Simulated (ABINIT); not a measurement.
The system is RbCaH3, space group Pm-3m.

```xyz
5
Lattice="4.3972 0.0000 0.0000 0.0000 4.3972 0.0000 0.0000 0.0000 4.3972" Properties=species:S:1:pos:R:3 pbc="T T T"
Rb    0.0000    0.0000    0.0000
Ca    2.1986    2.1986    2.1986
H     2.1986    2.1986    0.0000
H     2.1986    0.0000    2.1986
H     0.0000    2.1986    2.1986
```

Computed with ABINIT 10.8.3: DFT LDA, scalar-relativistic, plane waves, PseudoDojo norm-conserving pseudopotentials. Settings: cutoff 31 Ha, 4×4×4 k-mesh, nonlocal form Legendre, fixed occupations, acoustic sum rule “1”, chneut 1.

The structure was built from a prototype and need not be the compound's stable phase.

**Question.** What does the calculation give for the static dielectric tensor (ions relaxed, fixed cell)?

Cubic symmetry reduces a second-rank tensor to one number. Polar modes add to the electronic screening, so the static value lies above ε∞ (3.46 on average), here by 8.37. The static dielectric tensor (ions relaxed, fixed cell) is isotropic, 11.82.

Static dielectric tensor (ions relaxed, fixed cell):

```
11.82  0.00  0.00
 0.00 11.82  0.00
 0.00  0.00 11.82
```

Wall times in the study that this comes from, which may hold more runs than are used here (ABINIT, LDA, RbCaH3, 5 atoms, k-mesh 4×4×4, cutoff 31 Ha), on shared hosts:

| run | hardware | wall time |
| --- | --- | --- |
| single point | 4 MPI ranks of Arm Neoverse V1 | 6.2 s |
| zone-centre linear response | 4 MPI ranks of Arm Neoverse V1 | 3.6 min |
| zone-centre analysis | 1 thread of Arm Neoverse V1 | 1.5 s |

Each time is that of one step. Some steps read the files of earlier runs, which need not all be listed here.

[Host names and launcher messages were left out of these logs when they were recorded.]

[Logs are printed without paths, hosts, clocks, repeated set-up lines and the standing remarks that a program may print on its own settings, such as how far it seeks lower states.]

[Hosts, paths, dates, database ids (printed as entryN), source tags and the programs' standing remarks are cut or masked in the printed files.]
